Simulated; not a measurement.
# ZrN/GaN/HfB2: conductance against the thickness of the layer, part 5 of 6

Wanted: T(E), the conductance and its decay constant for ZrN/GaN/HfB2. The lower electrode is ZrN rock salt(111), the upper one HfB2 AlB2(0001); the barrier is GaN wurtzite(0001) (whole bilayers). In the first transport cell, after relaxation, the nearest pair of electrode and barrier is Zr–N at 2.49 Å, at a slant, at the lower face and Hf–Ga at 2.96 Å, at a slant, at the upper one. All share a net of side 3.236 Å, which strains the lower electrode by -0.5 %, the upper one by +2.7 % and the barrier by +0.5 %, against typed lattice constants near PBE's. The first steps treat the bulk electrodes alone.

PBE DFT, plane waves, PAW files (the session's first sound run).

So far, transmission at the Fermi level (a spin, zone mean): step 5 (T(E) of the junction) 0.0191; step 6 (conductance, atomic planes in the barrier 4, gap between the electrodes 7.39 Å) 0.0221; step 7 (conductance, 45 atoms) 0.00924. Also channels of the lower lead: step 5 1.38; step 7 1.35.

## (8) Conductance on a fine mesh, atomic planes in the barrier 12, gap between the electrodes 17.9 Å

Level of this step: PBE DFT, plane waves, PAW files; ballistic transmission by layer matching between semi-infinite leads.

System of this step: ZrN/GaN/HfB2. The cell holds 49 atoms: 8 Zr, 13 N, 6 Ga, 8 Hf and 14 B. Its edges and angles: a = 3.236 Å, b = 3.236 Å, c = 74.375 Å, α = 90.0°, β = 90.0°, γ = 120.0°. Regions: left electrode, 15 atoms (8 Zr and 7 N); barrier, 12 atoms (6 N and 6 Ga); right electrode, 22 atoms (8 Hf and 14 B). Vacuum lies along c.

Barrier layers are added or taken out in the middle, and the relaxed faces stay.

input.yaml

```yaml
crystal:
  lattice:
    - [3.236, 0.0, 0.0]
    - [-1.618, 2.8024582066, 0.0]
    - [0.0, 0.0, 74.3747286651]
  atoms:
    - { symbol: Zr, position: [0.33333333, 0.66666667, 0.0941179904] }
    - { symbol: "N", position: [0.66666667, 0.33333333, 0.1120096971] }
    - { symbol: Zr, position: [0.0, 0.0, 0.1299014038] }
    - { symbol: "N", position: [0.33333333, 0.66666667, 0.1477931105] }
    - { symbol: Zr, position: [0.66666667, 0.33333333, 0.1656848172] }
    - { symbol: "N", position: [0.0, 0.0, 0.1835765239] }
    - { symbol: Zr, position: [0.33333333, 0.66666667, 0.2014682306] }
    - { symbol: "N", position: [0.66666667, 0.33333333, 0.2193599372] }
    - { symbol: Zr, position: [0.0, 0.0, 0.2372516439] }
    - { symbol: "N", position: [0.33333333, 0.66666667, 0.2551433506] }
    - { symbol: Zr, position: [0.66666667, 0.33333333, 0.2730350573] }
    - { symbol: "N", position: [0.0, 0.0, 0.290926764] }
    - { symbol: Zr, position: [0.33333333, 0.66666667, 0.3088184707] }
    - { symbol: "N", position: [0.66666667, 0.33333333, 0.3267101774] }
    - { symbol: Zr, position: [0.0, 0.0, 0.3428460321] }
    - { symbol: "N", position: [0.33333333, 0.66666667, 0.3649008388] }
    - { symbol: Ga, position: [0.66666667, 0.33333333, 0.3754947317] }
    - { symbol: "N", position: [0.66666667, 0.33333333, 0.4014188338] }
    - { symbol: Ga, position: [0.33333333, 0.66666667, 0.4107657584] }
    - { symbol: "N", position: [0.33333333, 0.66666667, 0.4367668127] }
    - { symbol: Ga, position: [0.66666667, 0.33333333, 0.4460920848] }
    - { symbol: "N", position: [0.66666667, 0.33333333, 0.4720480739] }
    - { symbol: Ga, position: [0.33333333, 0.66666667, 0.4813949985] }
    - { symbol: "N", position: [0.33333333, 0.66666667, 0.5073960528] }
    - { symbol: Ga, position: [0.66666667, 0.33333333, 0.5167213249] }
    - { symbol: "N", position: [0.66666667, 0.33333333, 0.5426773141] }
    - { symbol: Ga, position: [0.33333333, 0.66666667, 0.5526611792] }
    - { symbol: Hf, position: [0.66666667, 0.33333333, 0.5835126463] }
    - { symbol: B, position: [0.0, 0.0, 0.605744194] }
    - { symbol: B, position: [0.33333333, 0.66666667, 0.605744194] }
    - { symbol: Hf, position: [0.66666667, 0.33333333, 0.6288317182] }
    - { symbol: B, position: [0.0, 0.0, 0.6519192425] }
    - { symbol: B, position: [0.33333333, 0.66666667, 0.6519192425] }
    - { symbol: Hf, position: [0.66666667, 0.33333333, 0.6750067668] }
    - { symbol: B, position: [0.0, 0.0, 0.6980942911] }
    - { symbol: B, position: [0.33333333, 0.66666667, 0.6980942911] }
    - { symbol: Hf, position: [0.66666667, 0.33333333, 0.7211818154] }
    - { symbol: B, position: [0.0, 0.0, 0.7442693396] }
    - { symbol: B, position: [0.33333333, 0.66666667, 0.7442693396] }
    - { symbol: Hf, position: [0.66666667, 0.33333333, 0.7673568639] }
    - { symbol: B, position: [0.0, 0.0, 0.7904443882] }
    - { symbol: B, position: [0.33333333, 0.66666667, 0.7904443882] }
    - { symbol: Hf, position: [0.66666667, 0.33333333, 0.8135319125] }
    - { symbol: B, position: [0.0, 0.0, 0.8366194367] }
    - { symbol: B, position: [0.33333333, 0.66666667, 0.8366194367] }
    - { symbol: Hf, position: [0.66666667, 0.33333333, 0.859706961] }
    - { symbol: B, position: [0.0, 0.0, 0.8827944853] }
    - { symbol: B, position: [0.33333333, 0.66666667, 0.8827944853] }
    - { symbol: Hf, position: [0.66666667, 0.33333333, 0.9058820096] }
kpoints:
  mp_grid: { grid: [12, 12, 1] }
scf:
  occupations: { method: fermi_dirac, width: 0.1 }
  max_iter: 150
hamiltonian:
  xc: pbe
output:
  transmission:
    kmesh: [30, 30]
    e_range: [-0.26, 0.27]
    de: 0.0375
    leads: [[6, 8], [37, 40]]
```

Started as:

```
$ dft run input.yaml --threads 4 --pin off --max-ram 10240MiB --backend cpu --events-out ev --progress --plain --runs-dir out
```

Numbers of over 12 decimals in the logs are rounded to 6 here.

Output:

```text
[...]
Crystal: 49 atoms, lattice volume = 674.486 Å³
Basis set: ecut = 420 eV, 13437 PW (Γ)
Bands: 294, of which v1, the nominal top of the filled ones, is band 245 counted from 1 (244 counted from 0)
Symmetry: 6 space group operations
[...]
k-points: 19 of 144 (time reversal used)
[...]
channels       : 1.353333e0 a spin
[...]
slowest decay  : 0.0950 /Å at (0.3333, 0.3000)
[...]
filled         : 62.5 meV under the level at which it is neutral
    channels       : 2.966667e-1 a spin
[...]
slowest decay  : 0.0368 /Å at (0.1333, 0.1000)
  junction   : crystal 0 to crystal 1, 17.49 to 55.19 Å
    transmission   : 2.522797e-3 a spin
[...]
resistance     : 4.2594e-1 Ω µm² beyond half of each lead's own
[key lines of the parts left out:]
SCF converged after 12 iterations
Free energy (F): -189162.551792 eV
Fermi energy:    13.609038 eV
```

Run time: 9.3 min. Hardware: 4 threads of Arm Neoverse V1, shared host; peak memory 5.4 GiB; 35 min of CPU time.

One spin. The transmission, zone mean by energy, zero at the Fermi level:

| energy (eV) | transmission, zone mean |
| --- | --- |
| -0.260 | 0.00460 |
| -0.223 | 0.00503 |
| -0.185 | 0.00712 |
| -0.147 | 0.00434 |
| -0.110 | 0.00269 |
| -0.072 | 0.00206 |
| -0.035 | 0.00410 |
| 0.003 | 0.00252 |
| 0.040 | 0.00252 |
| 0.077 | 0.00272 |
| 0.115 | 0.00242 |
| 0.152 | 0.00259 |
| 0.190 | 0.00279 |
| 0.228 | 0.00321 |
| 0.265 | 0.00314 |

G = 2.3e12 S/m² (1/G = 0.428 Ω µm²), 0.27 times the step before of this kind. The largest error estimate is 89 %, from the leads' potential steps. In the worse lead the potential repeats within 37 meV, which the program flags as too much for a lead, so G carries that doubt.

## (9) The series together

Times are for 4 threads of Arm Neoverse V1, shared host. The runs compared:

```
no.  gap between the electrodes (Å)  junction conductance (S/m²)  resistance-area product beyond the leads (Ω um²)     time  memory (GiB)
  1                            7.39                      1.80e13                                           0.05301  5.8 min           4.2
  2                           12.65                      8.63e12                                            0.1134  6.9 min           4.8
  3                            17.9                      2.33e12                                            0.4259  9.3 min           5.4
```

The runs together. Transmission, zone mean against energy, zero at the Fermi level:

```
energy (eV)     7.39    12.65     17.9
     -0.260   0.0102   0.0181  0.00460
     -0.223  0.00932   0.0152  0.00503
     -0.185   0.0174   0.0126  0.00712
     -0.147   0.0127   0.0158  0.00434
     -0.110   0.0139   0.0220  0.00269
     -0.072   0.0157   0.0125  0.00206
     -0.035   0.0179  0.00704  0.00410
      0.003   0.0221  0.00924  0.00252
      0.040   0.0217   0.0140  0.00252
      0.077   0.0218  0.00866  0.00272
      0.115   0.0265  0.00649  0.00242
      0.152   0.0288  0.00559  0.00259
      0.190   0.0328  0.00486  0.00279
      0.228   0.0285  0.00677  0.00321
      0.265   0.0339  0.00381  0.00314
```

## (10) Decay with thickness

This step: Fit of the logarithm of the conductance against the barrier's thickness, from PBE DFT, plane waves, PAW files.

No new run: the logarithm is fitted against the thickness.

Numbers from this step:

```yaml
decay_constant_of_the_conductance: 0.19 Å⁻¹
r_m_s_misfit_of_ln_g: 0.13
```

From the end points alone, β = ln(1.8e+13 / 2.33e+12) / 10.51 Å = 2.05 / 10.51 Å = 0.19 Å⁻¹. One end point carries an error estimate of 89 %; a factor of 1.9 on it would move β by 0.06 Å⁻¹.

## (11) The same cell, other settings, 45 atoms: accuracy = "high"

This step: PBE DFT, plane waves, PAW files; ballistic transmission by layer matching between semi-infinite leads; changed: accuracy = "high".

System of this step: ZrN/GaN/HfB2. The cell holds 45 atoms: 8 Zr, 11 N, 4 Ga, 8 Hf and 14 B. Its edges and angles: a = 3.236 Å, b = 3.236 Å, c = 69.122 Å, α = 90.0°, β = 90.0°, γ = 120.0°. Regions: left electrode, 15 atoms (8 Zr and 7 N); barrier, 8 atoms (4 N and 4 Ga); right electrode, 22 atoms (8 Hf and 14 B). Vacuum lies along c.

It is meant to test how the run responds. Where the input is shown as a difference, that is against the step before, not the twin.

input.yaml

```yaml
crystal:
  lattice:
    - [3.236, 0.0, 0.0]
    - [-1.618, 2.8024582066, 0.0]
    - [0.0, 0.0, 69.1216980951]
  atoms:
    - { symbol: Zr, position: [0.33333333, 0.66666667, 0.1012706602] }
    - { symbol: "N", position: [0.66666667, 0.33333333, 0.12052208] }
    - { symbol: Zr, position: [0.0, 0.0, 0.1397734999] }
    - { symbol: "N", position: [0.33333333, 0.66666667, 0.1590249197] }
    - { symbol: Zr, position: [0.66666667, 0.33333333, 0.1782763396] }
    - { symbol: "N", position: [0.0, 0.0, 0.1975277594] }
    - { symbol: Zr, position: [0.33333333, 0.66666667, 0.2167791793] }
    - { symbol: "N", position: [0.66666667, 0.33333333, 0.2360305991] }
    - { symbol: Zr, position: [0.0, 0.0, 0.255282019] }
    - { symbol: "N", position: [0.33333333, 0.66666667, 0.2745334388] }
    - { symbol: Zr, position: [0.66666667, 0.33333333, 0.2937848586] }
    - { symbol: "N", position: [0.0, 0.0, 0.3130362785] }
    - { symbol: Zr, position: [0.33333333, 0.66666667, 0.3322876983] }
    - { symbol: "N", position: [0.66666667, 0.33333333, 0.3515391182] }
    - { symbol: Zr, position: [0.0, 0.0, 0.3689012468] }
    - { symbol: "N", position: [0.33333333, 0.66666667, 0.3926321491] }
    - { symbol: Ga, position: [0.66666667, 0.33333333, 0.4040311445] }
    - { symbol: "N", position: [0.66666667, 0.33333333, 0.4319253964] }
    - { symbol: Ga, position: [0.33333333, 0.66666667, 0.4419826577] }
    - { symbol: "N", position: [0.33333333, 0.66666667, 0.4699597099] }
    - { symbol: Ga, position: [0.66666667, 0.33333333, 0.4799936732] }
    - { symbol: "N", position: [0.66666667, 0.33333333, 0.5079222355] }
    - { symbol: Ga, position: [0.33333333, 0.66666667, 0.5186648428] }
    - { symbol: Hf, position: [0.66666667, 0.33333333, 0.5518609239] }
    - { symbol: B, position: [0.0, 0.0, 0.5757819989] }
    - { symbol: B, position: [0.33333333, 0.66666667, 0.5757819989] }
    - { symbol: Hf, position: [0.66666667, 0.33333333, 0.600624102] }
    - { symbol: B, position: [0.0, 0.0, 0.6254662052] }
    - { symbol: B, position: [0.33333333, 0.66666667, 0.6254662052] }
    - { symbol: Hf, position: [0.66666667, 0.33333333, 0.6503083083] }
    - { symbol: B, position: [0.0, 0.0, 0.6751504115] }
    - { symbol: B, position: [0.33333333, 0.66666667, 0.6751504115] }
    - { symbol: Hf, position: [0.66666667, 0.33333333, 0.6999925146] }
    - { symbol: B, position: [0.0, 0.0, 0.7248346178] }
    - { symbol: B, position: [0.33333333, 0.66666667, 0.7248346178] }
    - { symbol: Hf, position: [0.66666667, 0.33333333, 0.7496767209] }
    - { symbol: B, position: [0.0, 0.0, 0.7745188241] }
    - { symbol: B, position: [0.33333333, 0.66666667, 0.7745188241] }
    - { symbol: Hf, position: [0.66666667, 0.33333333, 0.7993609272] }
    - { symbol: B, position: [0.0, 0.0, 0.8242030304] }
    - { symbol: B, position: [0.33333333, 0.66666667, 0.8242030304] }
    - { symbol: Hf, position: [0.66666667, 0.33333333, 0.8490451335] }
    - { symbol: B, position: [0.0, 0.0, 0.8738872367] }
    - { symbol: B, position: [0.33333333, 0.66666667, 0.8738872367] }
    - { symbol: Hf, position: [0.66666667, 0.33333333, 0.8987293398] }
kpoints:
  mp_grid: { grid: [12, 12, 1] }
scf:
  occupations: { method: fermi_dirac, width: 0.1 }
  max_iter: 150
hamiltonian:
  xc: pbe
output:
  transmission:
    kmesh: [12, 12]
    e_range: [-2, 3]
    de: 0.1
    leads: [[6, 8], [33, 36]]
  dos: { projected: true, e_range: [-6, 5], de: 0.05 }
  write_potential: true
  write_density: true
  volumetric_format: npy
accuracy: high
```

Output:

```text
[...]
Crystal: 45 atoms, lattice volume = 626.848 Å³
Basis set: ecut = 420 eV, 12483 PW (Γ)
Bands: 272, of which v1, the nominal top of the filled ones, is band 227 counted from 1 (226 counted from 0)
Symmetry: 6 space group operations
[...]
k-points: 19 of 144 (time reversal used)
[...]
SCF iter   1: F=—  HF=-180827.058387 eV  |F-HF|=—  |Δ(HF+E_count)|=         —  Δρ=7.19e-3  dr2=2.39e1  ethr=1.77e-3  ⟨swp⟩=6.9  Hψ=21744  notcnv=0  defer=92
[...]
SCF iter  11: F=-180826.764526 eV  HF=-180826.764526 eV  |F-HF|=3.42e-8  |Δ(HF+E_count)|=   1.41e-8  Δρ=1.40e-6  dr2=4.49e-8  ethr=2.21e-11  ⟨swp⟩=16.2  Hψ=21425  notcnv=0
SCF 1 converged in 11 iterations: F = -180826.764526 eV  dr2 = 4.49e-8
[...]
transmission: 117 of 1140 steps passed
transmission: 229 of 1140 steps passed
[...]
transmission: 1140 of 1140 steps passed
[...]
SCF converged after 11 iterations
Free energy (F): -180826.764526 eV
[...]
Internal energy: -180826.396292 eV  (E = F + TS)
E sigma→0 (E₀):  -180826.580409 eV
Entropy (-TS):   -0.368234 eV (-8.183 meV/atom)
Fermi energy:    13.811440 eV
[...]
--- Band table (eV; the first three rows and the last of 19) ---
  k-point 0: bands = [... 223 lower, 13.7131, 13.7131, 13.7851, 13.7851, 13.8472, 13.9726, 14.0409, 14.0409, ... 41 higher]
  k-point 1: bands = [... 223 lower, 13.6616, 13.7774, 13.8861, 13.9245, 13.9616, 14.0156, 14.0540, 14.2028, ... 41 higher]
  k-point 2: bands = [... 223 lower, 13.2263, 13.5555, 13.6259, 13.7141, 13.8602, 14.1410, 14.1439, 14.3236, ... 41 higher]
  k-point 18: bands = [... 223 lower, 14.0045, 14.0045, 14.1146, 14.3285, 14.3510, 14.5661, 14.5817, 14.6356, ... 41 higher]
--- Transmission ---
  basis      : 85 plane waves across, 60 finite elements along
  points     : 19, standing for a mesh of 12 x 12
[...]
channels       : 1.375000e0 a spin
[...]
slowest decay  : 0.3298 /Å at (0.3333, 0.3333)
[...]
channels       : 3.541667e-1 a spin
[...]
slowest decay  : 0.0873 /Å at (0.2500, 0.1667)
  junction   : crystal 0 to crystal 1, 17.49 to 49.94 Å
    transmission   : 1.911098e-2 a spin
[...]
```

Elapsed: 6.4 min, on 4 threads; peak memory 5.8 GiB.

This step gave:

```yaml
free_energy: -180826.7645 eV
fermi_energy: 13.81 eV
transmission_at_the_fermi_level_a_spin_zone_mean: 0.01911
channels_of_the_lower_lead: 1.375
channels_of_the_upper_lead: 0.3542
potential_step_in_the_lower_lead: 25.7 meV
potential_step_in_the_upper_lead: 37.6 meV
```

One spin. The transmission, zone mean by energy, zero at the Fermi level:

energy (eV), transmission, zone mean and a bar:
```
    -2.00      0.002 
    -1.80      0.001 
    -1.70      0.001 
    -1.50      0.003 
    -1.30      0.001 
    -1.10      0.001 
    -1.00      0.001 
    -0.80      0.000 
    -0.60      0.001 
    -0.40      0.001 
    -0.30      0.024 ##
    -0.10      0.013 #
     0.00      0.019 ##
     0.10      0.011 #
     0.20      0.032 ###
     0.40      0.003 
     0.60      0.009 #
     0.80      0.023 ##
     0.90      0.013 #
     1.10      0.019 ##
     1.30      0.091 ########
     1.40      0.106 #########
     1.60      0.053 ####
     1.80      0.098 ########
     2.00      0.117 ##########
     2.10      0.126 ##########
     2.20      0.159 #############
     2.30      0.125 ##########
     2.50      0.194 ################
     2.60      0.285 ########################
     2.70      0.238 ####################
     2.80      0.330 ###########################
     2.90      0.361 ##############################
     3.00      0.178 ###############
```

One spin. The open channels, zone mean by energy, zero at the Fermi level:

```csv
energy (eV),lower lead,upper lead
-2.00,0.396,0.812
-1.80,0.396,0.812
-1.50,0.646,0.604
-1.30,0.729,0.632
-1.00,0.812,0.632
-0.80,0.812,0.465
-0.60,1.02,0.215
-0.30,1.21,0.257
-0.10,1.33,0.354
0.00,1.38,0.354
0.10,1.38,0.354
0.40,1.54,0.521
0.60,1.62,0.854
0.90,1.71,0.951
1.10,1.79,1.08
1.30,1.79,1.41
1.60,1.81,1.78
1.80,1.85,1.73
2.00,1.97,1.81
2.30,2.35,1.83
2.50,2.64,1.83
2.80,2.60,2.06
3.00,2.99,1.82
```

Transmission over k1 and k2. At 0.0000 eV from the Fermi level; zeros and values more than six decades under the largest are shown at that floor.

log10 of the mean of each cell; the least values stand at a floor. Values, 12 rows by 12 columns:
```
-6.4 -6.4 -6.4 -6.4 -6.4 -6.4 -6.4 -6.4 -6.4 -6.4 -6.4 -6.4
-4.7 -6.4 -6.4 -6.4 -3.6 -6.4 -6.4 -6.4 -4.7 -6.4 -6.4 -6.4
-6.4 -6.4 -6.4 -6.4 -6.4 -6.4 -6.4 -6.4 -6.4 -6.4 -6.4 -6.4
-4.7 -6.4 -3.6 -6.4 -6.4 -2.3 -6.4 -6.4 -3.6 -6.4 -4.7 -6.4
-6.4 -6.4 -6.4 -6.4 -2.3 -0.4 -0.4 -2.3 -6.4 -6.4 -6.4 -6.4
-6.4 -6.4 -6.4 -6.4 -6.4 -0.4 -0.7 -0.4 -6.4 -6.4 -6.4 -6.4
-6.4 -6.4 -6.4 -6.4 -6.4 -2.3 -0.4 -0.4 -2.3 -6.4 -6.4 -6.4
-4.7 -6.4 -4.7 -6.4 -3.6 -6.4 -6.4 -2.3 -6.4 -6.4 -3.6 -6.4
-6.4 -6.4 -6.4 -6.4 -6.4 -6.4 -6.4 -6.4 -6.4 -6.4 -6.4 -6.4
-4.7 -6.4 -6.4 -6.4 -4.7 -6.4 -6.4 -6.4 -3.6 -6.4 -6.4 -6.4
-6.4 -6.4 -6.4 -6.4 -6.4 -6.4 -6.4 -6.4 -6.4 -6.4 -6.4 -6.4
-6.4 -6.4 -4.7 -6.4 -4.7 -6.4 -6.4 -6.4 -4.7 -6.4 -4.7 -6.4
```
Columns: k1 (b1) from -0.5 to 0.417; rows upwards: k2 (b2) from -0.5 to 0.417.

Open channels of the lower lead over k1 and k2. At 0.0000 eV from the Fermi level.

Ten even steps from '_' (0.00) to '@' (3.00):
```
------****--------------
--------**----------__--
****----****----****----
--******--**--******----
------****@@@@****------
----------@@@@@@--------
--------****@@@@****----
------******--**--******
**----****----****----**
----__----------**------
----------------****----
------**----------**----
```
Columns: k1 (b1) from -0.5 to 0.417; rows upwards: k2 (b2) from -0.5 to 0.417.

Open channels of the upper lead over k1 and k2. At 0.0000 eV from the Fermi level.

Values, 12 rows by 12 columns:
```
0.00 0.00 0.00 0.00 0.00 0.00 0.00 0.00 1.00 0.00 0.00 1.00
1.00 0.00 0.00 0.00 2.00 0.00 0.00 0.00 1.00 0.00 0.00 0.00
0.00 0.00 0.00 0.00 0.00 0.00 0.00 0.00 0.00 0.00 0.00 0.00
1.00 0.00 2.00 0.00 0.00 2.00 0.00 0.00 2.00 0.00 1.00 1.00
0.00 0.00 0.00 0.00 2.00 1.00 1.00 2.00 0.00 0.00 0.00 0.00
0.00 0.00 0.00 0.00 0.00 1.00 3.00 1.00 0.00 0.00 0.00 0.00
0.00 0.00 0.00 0.00 0.00 2.00 1.00 1.00 2.00 0.00 0.00 0.00
1.00 1.00 1.00 0.00 2.00 0.00 0.00 2.00 0.00 0.00 2.00 0.00
0.00 0.00 0.00 0.00 0.00 0.00 0.00 0.00 0.00 0.00 0.00 0.00
1.00 0.00 0.00 0.00 1.00 0.00 0.00 0.00 2.00 0.00 0.00 0.00
0.00 1.00 0.00 0.00 1.00 0.00 0.00 0.00 0.00 0.00 0.00 0.00
0.00 0.00 1.00 0.00 1.00 0.00 0.00 0.00 1.00 0.00 1.00 0.00
```
Columns: k1 (b1) from -0.5 to 0.417; rows upwards: k2 (b2) from -0.5 to 0.417.

Projected DOS an atom over height of the atomic layer and energy from the Fermi level. Layers: Zr N Zr N Zr N Zr N Zr N Zr N Zr N Zr N Ga N Ga N Ga N Ga Hf B2 Hf B2 Hf B2 Hf B2 Hf B2 Hf B2 Hf B2 Hf; projections on atoms miss part of the total, and the computed bands can run out at the top of the range; a column is the mean of 3 neighbouring layers, the last of those left over.

Ten even steps from '0' (0.01 states/eV) to '9' (1.96 states/eV), each cell a mean:
```
1000000000000
2242311112121
3242411112122
5353411112122
6353621212123
5232411112124
4131310112123
3121210212123
2121210101011
3111200000003
3111200000004
3010100100002
2000100211012
1000100211122
0000000312121
0000001222222
0000012233332
1212123222221
3434243221211
6879442111111
6756731111111
2222431011100
```
Columns: height of the atomic layer (Å) from 8.33 to 61.3 (not evenly spaced); rows upwards: energy from the Fermi level (eV) from -6 to 5.05.

The transmission at the Fermi level, both spins, is 0.0382 against 0.0382 in the twin: no change within 1 %.

(Part 5 of 6 ends here.)

[Logs are printed without paths, hosts, clocks, repeated set-up lines and the standing remarks that a program may print on its own settings, such as how far it seeks lower states.]

[Hosts, paths, dates, database ids (printed as entryN), source tags and the programs' standing remarks are cut or masked in the printed files.]
